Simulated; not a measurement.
# C(111) with SH on 25 % of the top atoms and H on the rest: bands and core levels, part 2 of 3

Aim: core-level components, unfolded bands and work function of C(111) with SH on 25 % of the top atoms and H on the rest.

DFT, PBE, plane-wave PAW, default files, scalar-relativistic.

So far, gap on the k-mesh (eV): step 2 (relaxation) 2.87.

## (3) Bands by layer

This is the main run. States are solved along the surface zone's path and weighed by where they lie along the normal, since photoemission sees the top layers. The cell holds 4 small cells, so the bands are unfolded.

Input file input.yaml:

```yaml
crystal:
  lattice:
    - [5.044499777, 0.0, 0.0]
    - [2.5222498885, 4.3686649563, 0.0]
    - [0.0, 0.0, 21.8036689229]
  atoms:
    - { symbol: H, position: [0.2747074872, -0.1383045908, 0.6849306347] }
    - { symbol: S, position: [-0.0276036949, 0.0138468702, 0.6721636593] }
    - { symbol: H, position: [0.504245281, 0.0019746489, 0.6338885803] }
    - { symbol: H, position: [-1.45595e-05, 0.5000699423, 0.633833684] }
    - { symbol: H, position: [0.5041646121, 0.493658109, 0.633878307] }
    - { symbol: C, position: [-0.0004477939, 9.17117e-05, 0.5852370497] }
    - { symbol: C, position: [0.5006184067, 0.0003776894, 0.5833484833] }
    - { symbol: C, position: [0.0004322378, 0.4997565706, 0.5833440319] }
    - { symbol: C, position: [0.5007071448, 0.4988033062, 0.5833371659] }
    - { symbol: C, position: [0.8337952645, 0.3334323936, 0.561368004] }
    - { symbol: C, position: [0.3333494013, 0.3332505635, 0.5607027521] }
    - { symbol: C, position: [0.8336683528, 0.8326529521, 0.5613247188] }
    - { symbol: C, position: [0.333806294, 0.8330112035, 0.5620925436] }
    - { symbol: C, position: [0.8339828613, 0.3319829135, 0.4900919429] }
    - { symbol: C, position: [0.3334894878, 0.3332207775, 0.4898600296] }
    - { symbol: C, position: [0.8339792521, 0.8338783394, 0.4900587607] }
    - { symbol: C, position: [0.3318560414, 0.8339758136, 0.4903024094] }
    - { symbol: C, position: [0.1666583971, 0.1665521059, 0.4664291961] }
    - { symbol: C, position: [0.6667883423, 0.1665514597, 0.4663434418] }
    - { symbol: C, position: [0.1666474078, 0.66667688, 0.4664194981] }
    - { symbol: C, position: [0.6665865536, 0.6666180615, 0.4668064471] }
    - { symbol: C, position: [0.166666667, 0.166666667, 0.395568844] }
    - { symbol: C, position: [0.666666667, 0.166666667, 0.395568844] }
    - { symbol: C, position: [0.166666667, 0.666666667, 0.395568844] }
    - { symbol: C, position: [0.666666667, 0.666666667, 0.395568844] }
    - { symbol: C, position: [0.0, 0.0, 0.371955749] }
    - { symbol: C, position: [0.5, 0.0, 0.371955749] }
    - { symbol: C, position: [0.0, 0.5, 0.371955749] }
    - { symbol: C, position: [0.5, 0.5, 0.371955749] }
    - { symbol: H, position: [0.0, 0.0, 0.321046885] }
    - { symbol: H, position: [0.5, 0.0, 0.321046885] }
    - { symbol: H, position: [0.0, 0.5, 0.321046885] }
    - { symbol: H, position: [0.5, 0.5, 0.321046885] }
kpoints:
  mp_grid: { grid: [6, 6, 1] }
scf:
  occupations: { method: fermi_dirac, width: 0.02 }
  n_extra_bands: 23
hamiltonian:
  xc: pbe
  pseudopotentials: { kind: paw }
output:
  forces: true
  write_potential: true
  volumetric_format: []
  dos:
    projected:
      site_lists:
        adsorbate: [1, 0, 2, 3, 4]
        layer_1: [5, 6, 7, 8]
        layer_2: [9, 10, 11, 12]
        layer_3: [13, 14, 15, 16]
        middle: [17, 18, 19, 20]
        other_layers: [21, 22, 23, 24, 25, 26, 27, 28, 29, 30, 31, 32]
    de: 0.05
    e_range: [-30, 12]
    method: { smearing: { sigma: 0.12, scheme: gaussian } }
  eigenstates:
    kpoints:
      - [0.33333333, -0.33333333, 0.0]
      - [0.25, -0.375, 0.0]
      - [0.16666667, -0.41666667, 0.0]
      - [0.08333333, -0.45833333, 0.0]
      - [0.0, 0.5, 0.0]
      - [-0.08333333, 0.45833333, 0.0]
      # [... 29 more points ...]
      - [0.25, 0.5, 0.0]
      - [0.29166667, -0.41666667, 0.0]
    e_range: [-8.0, 6.0]
    unfold:
      supercell_matrix: [[2, 0, 0], [0, 2, 0], [0, 0, 1]]
      layers:
        axis: 3
        edges: [0.137592, 0.423398, 0.423498, 0.576292, 0.576392, 0.868383]
efield:
  axis: 3
  dipole_correction: true
```

On the command line:

```bash
$ dft run input.yaml --threads 4 --pin off --max-ram 11264MiB --backend cpu --events-out ev --progress --plain --runs-dir out
```

Numbers of over 12 decimals in the logs are rounded to 6 here.

The log of the run:

```text
[...]
Crystal: 33 atoms, lattice volume = 480.503 Å³
Basis set: ecut = 420 eV, 9499 PW (Γ), exchange–correlation on 72×72×300 points (8 copies of the dense FFT grid, shifted against one another)
Bands: 78, of which v1, the nominal top of the filled ones, is band 55 counted from 1 (54 counted from 0)
Symmetry: 1 space group operations
[...]
k-points: 20 of 36 (time reversal used)
[...]
SCF iter   1: F=—  HF=-7050.310851 eV  |F-HF|=—  |Δ(HF+E_count)|=         —  Δρ=3.33e-3  dr2=1.72e-1  ethr=1.77e-3  p=0.048 e·Å  D=1.80e-2 V/Å  ΔV_dip=-0.39 eV  dr2_dipole=9.29e-2  V_vac-E_F(+/−)=2.77/3.16 eV  ⟨swp⟩=16.1  Hψ=12696  notcnv=0  defer=171
[...]
SCF iter   8: F=-7050.273369 eV  HF=-7050.273369 eV  |F-HF|=1.90e-9  |Δ(HF+E_count)|=   6.94e-8  Δρ=2.09e-6  dr2=1.73e-8  ethr=9.09e-11  p=-0.133 e·Å  D=-5.02e-2 V/Å  ΔV_dip=1.09 eV  dr2_dipole=6.44e-13  V_vac-E_F(+/−)=3.35/2.26 eV  ⟨swp⟩=31.0  Hψ=18489  notcnv=0
SCF 1 converged in 8 iterations: F = -7050.273369 eV  dr2 = 1.73e-8
[...]
NSCF: frozen V_eff on 37 k-points
efield: sawtooth ramp at fractional position 0.9530 (kept from the solve that this one continues, or follows in the run), width 0.1000; the density the first Hamiltonian is built on has a dipole p = -0.133 e·Å; the dipole correction subtracts the counter field D = -5.02e-2 V/Å, which shifts the + side's vacuum level by +1.09 eV against the − side's; the planar-averaged density in the ramp window peaks in size at 1.8e-6 e/Å³
[...]
SCF converged after 8 iterations
Free energy (F): -7050.273369 eV
[...]
Internal energy: -7050.273369 eV  (E = F + TS)
E sigma→0 (E₀):  -7050.273369 eV
Fermi energy:    2.746845 eV
Dipole field:    D = -0.050180 V/Å  (p = -0.133249 e·Å, saw-weighted, corrected)
Work function:   Φ+ = 3.3493 eV   Φ− = 2.2551 eV
[...]
--- Forces (eV/Å), atoms counted from 1 ---
  atom   1  H     -0.00060989     0.00032666     0.00281983
  atom   2  S     -0.00104706    -0.00140732    -0.00290739
  atom   3  H     -0.00157421     0.00080681    -0.00114007
  atom   4  H      0.00042947    -0.00014899     0.00095916
  atom   5  H     -0.00047149    -0.00003891     0.00073505
  atom   6  C     -0.00463663     0.00734622    -0.00633475
  atom   7  C      0.00780949    -0.01041627    -0.00346948
  atom   8  C     -0.01062721     0.00161143     0.00424507
  atom   9  C      0.00431476     0.00100131     0.00997403
  atom  10  C      0.00318148    -0.00479659    -0.00944670
  atom  11  C     -0.00254891     0.00622469    -0.00464967
  atom  12  C      0.01830536    -0.00190722     0.01439637
  atom  13  C     -0.01197465     0.00493784    -0.00433364
  atom  14  C      0.00158125     0.00322406    -0.01018842
  atom  15  C     -0.00060100    -0.00882219    -0.00351333
  atom  16  C     -0.00811964     0.00353081     0.00712060
  atom  17  C      0.00987489     0.00313233    -0.00161361
  atom  18  C     -0.00111530    -0.00003215     0.00235707
  atom  19  C      0.00057408     0.00093340     0.00018717
  atom  20  C      0.00148697     0.00151834     0.00491464
  atom  21  C      0.00161785     0.00233690    -0.00220090
  atom  22  C     -0.01863345    -0.03895808    -0.91683940
  atom  23  C      0.02101663    -0.01199183    -0.94819543
  atom  24  C      0.02365681     0.03080851    -0.92125791
  atom  25  C     -0.03155527     0.01180663    -0.78253120
  atom  26  C     -0.00049773     0.00050093     0.74599471
  atom  27  C      0.00019803     0.00350720     0.78404066
  atom  28  C      0.00325501    -0.00216011     0.81034432
  atom  29  C     -0.00269924    -0.00209518     0.78147232
  atom  30  H      0.00024937    -0.00045990     0.10984003
  atom  31  H     -0.00003897    -0.00364164     0.11218694
  atom  32  H     -0.00348868     0.00182602     0.11494192
  atom  33  H      0.00267469     0.00150503     0.11198788
  max |Σ_I F_I| component: 1.04e-4 eV/Å
--- Band table (eV; the first three rows and the last of 20) ---
  k-point 0: bands = [... 51 lower, 0.2426, 0.2992, 1.2964, 1.3057, 4.1783, 4.7261, 5.2749, 5.7332, ... 19 higher]
  k-point 1: bands = [... 51 lower, -0.0730, 0.1171, 0.6043, 1.0399, 4.3503, 4.9028, 5.2856, 5.9148, ... 19 higher]
  k-point 2: bands = [... 51 lower, -0.8084, -0.3689, 0.2712, 0.4021, 4.8448, 5.1941, 5.3634, 6.3970, ... 19 higher]
  k-point 19: bands = [... 51 lower, -0.6580, -0.4167, -0.3588, 0.3141, 5.1801, 5.5302, 5.6124, 5.6339, ... 19 higher]
```

It took 93 s on 4 threads of Arm Neoverse V2, shared host; peak memory 1.9 GiB.

Reading the cycles: dr2 is the Hartree energy of the density residual (eV), the measure of convergence; HF is the Harris–Foulkes estimate of the energy, which meets the free energy F at convergence.

Numbers from this step:

- Fermi energy: 2.747 eV
- gap on the k-mesh: 2.873 eV
- zero of energy: valence-band maximum
- share of occupied states in no projected shell: 0.0039 of the occupied states in the window
- ionisation potential, upper face: 4.790 eV

A(k,E), total over k along the path and E. Zero: valence-band maximum.

Ten even steps from '_' (0.01 eV⁻¹) to '@' (3.56 eV⁻¹), each cell a mean:
```
========::--********##@@@@@@##==::--**++========--::::----==
____..::::__..------::--::----==++++==..--====--==--::..____
________::::..--==::==----------::==------::==**==::......__
__________::--__::==::::::::::--==::::==--::..______________
..............--....::======--....::==::________________....
____________..::++====--::--==--====....................____
__________________::====--====--..__________________________
______________________..::..________________________________
____________________________________________________________
____________________________________________________________
____________________________________________________________
______________________--##++..______________________________
__________________..++++::--++--____________________________
______________..--==++##@@@@**====::________________________
__________..----==**##****++####==**==..____________________
________..--__::++**++##==****====::--**==..________________
______--::__..++==--++..____::++++----..--######++::________
__..--::....**====++::______..::++**--++--......--++==--____
::--::----**++**++++..........--++==**----======--::======::
%%##==::--====--==::::::::::::::::----==++==----==--..::++%%
++--::--++--::----..____________::::--::::++****++++++::++++
..::::----::----..________________--::::__....__::--**##::__
```
Columns: k along the path (Å⁻¹) from 0 to 3.93; rows upwards: E (eV) from -6.26 to 7.14.

A(k,E), top over k along the path and E. Zero: valence-band maximum.

Ten even steps from '0' (0.00 eV⁻¹) to '9' (1.14 eV⁻¹), each cell a mean:
```
333434564445554323552223221223
011111113322222344411222221110
221111343343334422212234333222
000000012212221234322110000000
333222223211111242231000000233
222222234897569843223433344322
000000000014651000000011100000
000000000000000000000000000000
000000000000000000000000000000
000000000000000000000000000000
000000000000000000000000000000
000000000001220000000000000000
000000000012012100000000000000
222211122235663221111111111112
000001212354334423200000000000
000011012322122221132000000000
000110022121001222212443310000
123222433310000123242100123321
232223333211111232323455433332
443122222122222212123333432234
422232221101110112222334454134
021221210000000001110110014520
```
Columns: k along the path (Å⁻¹) from 0 to 3.93; rows upwards: E (eV) from -6.26 to 7.14.

A(k,E), middle over k along the path and E. Zero: valence-band maximum.

Ten even steps from '_' (0.00 eV⁻¹) to '@' (1.77 eV⁻¹), each cell a mean:
```
::::::::....::--==++**%%@@%%**::......::::::::::::......::::
______________________........::--::..__::----::==--..______
__________________________________..::--..::==**==....______
______________________________________..::::..______________
____________________________________________________________
________________________....________________________________
____________________________________________________________
____________________________________________________________
____________________________________________________________
____________________________________________________________
____________________________________________________________
______________________--##++..______________________________
__________________..++++..--++==..__________________________
______________..--==++++##**++====::________________________
____________------****++%%++++**==**++..____________________
________..--__::==++++@@**@@%%==--..--##++..________________
______--::____++==--##..____--**++::::..--%%%%##**::________
____--..__..++--==++::______::::++##::--::__....--++==::____
::--::::::++++++++++__________======##--::::::::..::--====::
@@**--..--====::==::..........::::::::++**--::..::::..::==%%
--::::--++--..----______________--..::..::****##==----..==--
__::..::::..::==..________________==..::__....__::--++**..__
```
Columns: k along the path (Å⁻¹) from 0 to 3.93; rows upwards: E (eV) from -6.26 to 7.14.

A(k,E), bottom over k along the path and E. Zero: valence-band maximum.

Values in eV⁻¹, 12 rows by 16 columns, each cell a mean:
```
0.42 0.57 0.37 0.32 0.44 0.51 0.61 0.57 0.42 0.42 0.43 0.76 0.50 0.37 0.39 0.43
0.01 0.02 0.44 0.31 0.21 0.21 0.24 0.22 0.24 0.27 0.66 0.37 0.38 0.18 0.05 0.02
0.01 0.01 0.02 0.50 0.42 0.18 0.22 0.21 0.14 0.70 0.28 0.03 0.01 0.01 0.01 0.01
0.00 0.00 0.00 0.02 0.36 0.69 0.64 0.66 0.68 0.10 0.01 0.01 0.01 0.00 0.00 0.00
0.00 0.00 0.00 0.01 0.01 0.04 0.09 0.06 0.02 0.01 0.01 0.00 0.00 0.00 0.00 0.00
0.00 0.00 0.00 0.00 0.01 0.02 0.04 0.03 0.01 0.01 0.00 0.00 0.00 0.00 0.00 0.00
0.00 0.00 0.00 0.01 0.02 0.28 0.60 0.50 0.12 0.01 0.01 0.00 0.00 0.00 0.00 0.00
0.00 0.00 0.01 0.13 0.32 0.82 1.02 0.98 0.61 0.33 0.03 0.01 0.01 0.01 0.00 0.00
0.01 0.02 0.20 0.15 0.54 0.63 0.31 0.39 0.64 0.43 0.47 0.37 0.16 0.04 0.01 0.01
0.05 0.23 0.14 0.53 0.60 0.26 0.05 0.10 0.46 0.48 0.48 0.39 0.44 0.49 0.22 0.04
0.76 0.45 0.54 0.65 0.62 0.26 0.26 0.24 0.37 0.54 0.43 0.56 0.64 0.47 0.37 0.69
0.37 0.43 0.54 0.41 0.17 0.04 0.04 0.05 0.08 0.33 0.25 0.29 0.28 0.51 0.79 0.46
```
Columns: k along the path (Å⁻¹) from 0 to 3.93; rows upwards: E (eV) from -6.26 to 7.14.

Peaks of A(k,E) at the labelled points: for each region the eleven nearest the zero at most, each over 6 % of that point's highest, less those above the energy where the solved bands run out; weight and spread sum the levels within three half widths or 0.3 eV, so near peaks share levels. Peaks of the spectral function, the first 40 of 111 rows:

```tsv
point	weight on	E (eV)	A (1/eV)	weight near the peak	rms spread of levels (eV)
K	total	-5.5	3.031	0.696	0
K	total	-5.16	3.275	1.868	0.114
K	total	-4.92	5.26	2.467	0.142
K	total	-4.48	3.395	1.379	0.154
K	total	-3.4	0.654	0.152	0
K	total	-1	0.985	0.245	0
K	total	3.88	0.859	0.209	0
K	total	4.5	1.396	0.344	0
K	total	5.58	0.919	0.224	0
K	total	6.62	0.757	0.201	0.088
K	top	-5.5	1.122	0.271	0
K	top	-5.16	0.601	0.23	0.117
K	top	-4.92	0.602	0.355	0.164
K	top	-4.76	0.682	0.489	0.193
K	top	-4.48	1.073	0.394	0.15
K	top	-3.86	0.114	0.037	0.145
K	top	-3.4	0.544	0.134	0
K	top	-1.94	0.202	0.07	0.09
K	top	-1	0.927	0.232	0
K	top	3.88	0.771	0.188	0
K	top	4.5	1.185	0.293	0
K	middle	-5.5	0.745	0.159	0
K	middle	-5.14	1.131	0.901	0.097
K	middle	-4.92	2.938	1.257	0.124
K	middle	-4.48	1.237	0.617	0.155
K	middle	4.5	0.193	0.047	0
K	bottom	-5.5	1.163	0.266	0
K	bottom	-5.16	1.554	0.736	0.122
K	bottom	-4.92	1.716	0.854	0.145
K	bottom	-4.48	1.084	0.368	0.14
Γ	total	-4.88	2.324	0.715	0.078
Γ	total	-4.28	0.566	0.284	0.112
Γ	total	-4.04	0.798	0.284	0.112
Γ	total	-2	7.94	1.982	0.004
Γ	total	-1.4	5.131	1.17	0.004
Γ	total	-1.04	6.938	1.865	0.028
Γ	total	0	7.938	1.991	0.005
Γ	total	2.88	3.967	0.983	0
Γ	total	3.42	2.7	0.635	0
Γ	total	3.96	2.397	0.554	0
```

The DOS has structure finer than the step of the table below, so its rows give means over 2 eV, whole bins alone (the curve runs from -22.3 to 7.62 eV). Peaks (eV: height): total -6.1: 13.0, -4.8: 15.7, -4.3: 14.3, 6.6: 14.1; C 2p -6.1: 11.1, -4.8: 13.2, -4.3: 11.5, -2.9: 9.84; C 2s -15.9: 3.51, -15.6: 3.54, -14.6: 4.76, -10.0: 3.47; H 1s -5.1: 1.43, -4.3: 1.83, 4.0: 2.04, 5.8: 1.33; S 3p -5.3: 0.682, -3.6: 1.01, -1.1: 2.84, 3.9: 2.42.

The DOS by E, zero at the valence-band maximum; means over each step; values in states/eV/cell:

```tsv
E (eV)	total	C 2p	C 2s	H 1s	S 3p	S 3s
-20	0.934	0.219	0.684	0.0209	0.00169	0.00153
-18	2.39	0.811	1.48	0.0667	0.00662	0.0119
-16	3.68	1.33	2.13	0.118	0.0119	0.0579
-14	4.72	1.71	2.29	0.236	0.0167	0.440
-12	3.85	2.15	1.33	0.217	0.0127	0.114
-10	5.12	3.22	1.52	0.271	0.0306	0.0476
-8	6.92	5.23	0.934	0.560	0.127	0.0260
-6	8.74	7.08	0.580	0.679	0.323	0.0443
-4	11.1	9.02	0.400	0.903	0.592	0.0942
-2	6.59	5.28	0.126	0.317	0.838	0.00860
0	0.992	0.742	0.0143	0.0133	0.215	2.5e-4
2	0.0814	0.0101	0.00295	0.0170	0.00137	1.9e-5
4	3.69	0.628	0.252	0.746	0.525	0.0861
6	8.85	2.59	1.31	0.776	0.0808	0.0237
```

This run's widths, added to any smearing of the DOS itself: Gaussian 0.6 eV, Lorentzian 0.05 eV. Intensity against binding energy, zero at the valence-band maximum; values in % of the maximum within 13 eV:

```tsv
binding energy (eV)	21.2 eV	40.8 eV	1486.7 eV	5950 eV	9251.7 eV
-1	0.253	0.257	0.197	0.0985	0.0818
0	4.64	4.50	1.20	0.417	0.309
1	32.4	30.1	51.7	19.7	14.0
2	49.0	48.0	21.5	8.84	6.85
3	74.0	73.6	26.6	13.9	12.1
4	89.2	89.0	52.5	34.0	31.3
5	92.3	92.9	48.0	29.3	26.4
6	84.7	86.4	38.9	22.3	19.6
7	56.7	58.8	34.0	20.3	17.9
8	62.3	66.0	44.9	28.7	25.7
9	23.5	27.1	29.3	19.2	17.0
10	36.2	43.6	61.0	43.6	39.8
11	-	48.5	69.9	53.2	49.7
12	-	25.9	39.7	29.5	27.4
13	-	29.1	105	106	106
14	-	25.8	95.0	91.1	90.2
15	-	26.4	74.3	57.6	53.8
16	-	30.2	78.8	57.3	52.4
17	-	22.8	58.2	40.9	36.9
18	-	16.0	42.7	29.5	26.5
19	-	11.4	33.3	22.7	20.3
20	-	7.42	25.1	17.1	15.2
21	-	0.395	1.36	0.935	0.837
22	-	0.0831	0.202	0.146	0.134
```

Maxima picked by a test of local sharpness, so broad peaks and shoulders can be missing; peaks within 0.45 eV of a curve's cut are left out. Valence peaks, by row, the first 40 of 54 rows:

```tsv
photon energy (eV)	binding energy (eV)	height (% of the maximum within 13 eV)	main shell	its share (%)
21.2	10.11	37.33	C 2p	84.6
21.2	7.509	65.18	C 2p	88.58
21.2	5.959	85.46	C 2p	91.49
21.2	4.559	100	C 2p	87.59
40.8	18.36	18.13	C 2s	55.56
40.8	16.91	23.04	C 2s	50.41
40.8	15.76	32.94	C 2p	48.34
40.8	14.61	37.75	C 2p	48.03
40.8	13.31	32.9	C 2p	47.7
40.8	10.81	51.4	C 2p	72.9
40.8	10.16	45.89	C 2p	72.07
40.8	7.509	68.47	C 2p	85.62
40.8	5.959	87.21	C 2p	90.52
40.8	4.659	100	C 2p	88.73
1487	19.96	25.35	C 2s	97.97
1487	18.36	49.53	C 2s	95.39
1487	16.86	59.84	C 2s	91.35
1487	15.76	85.81	C 2s	88.36
1487	14.61	106	C 2s	79.2
1487	13.31	130.2	S 3s	56.59
1487	10.91	71.65	C 2s	76.63
1487	10.11	64.04	C 2s	81.81
1487	9.009	29.54	C 2s	88.78
1487	7.959	44.98	C 2s	69.38
1487	5.909	39.25	C 2s	50.95
1487	5.009	48.12	C 2s	35.58
1487	3.759	55.69	S 3p	40.55
1487	1.159	57.06	S 3p	90.94
5950	19.96	17.22	C 2s	97.91
5950	18.36	34.01	C 2s	94.42
5950	16.86	42.45	C 2s	87.63
5950	15.76	62.46	C 2s	82.65
5950	14.56	83.85	C 2s	67.52
5950	13.31	133.3	S 3s	71.87
5950	10.91	53.94	C 2s	69.26
5950	10.11	45.92	C 2s	77.87
5950	9.009	19.3	C 2s	92.58
5950	8.009	28.74	C 2s	74.27
5950	5.059	29.45	C 2s	38.44
5950	3.759	37.59	S 3s	57.15
```

(Part 2 of 3 ends here.)

[Logs are printed without paths, hosts, clocks, repeated set-up lines and the standing remarks that a program may print on its own settings, such as how far it seeks lower states.]

[Hosts, paths, dates, database ids (printed as entryN), source tags and the programs' standing remarks are cut or masked in the printed files.]

[Maps of the electrostatic potential energy from the program leave out the sawtooth potential of an applied field or a dipole correction, so their vacuum need not be flat; work functions include it.]
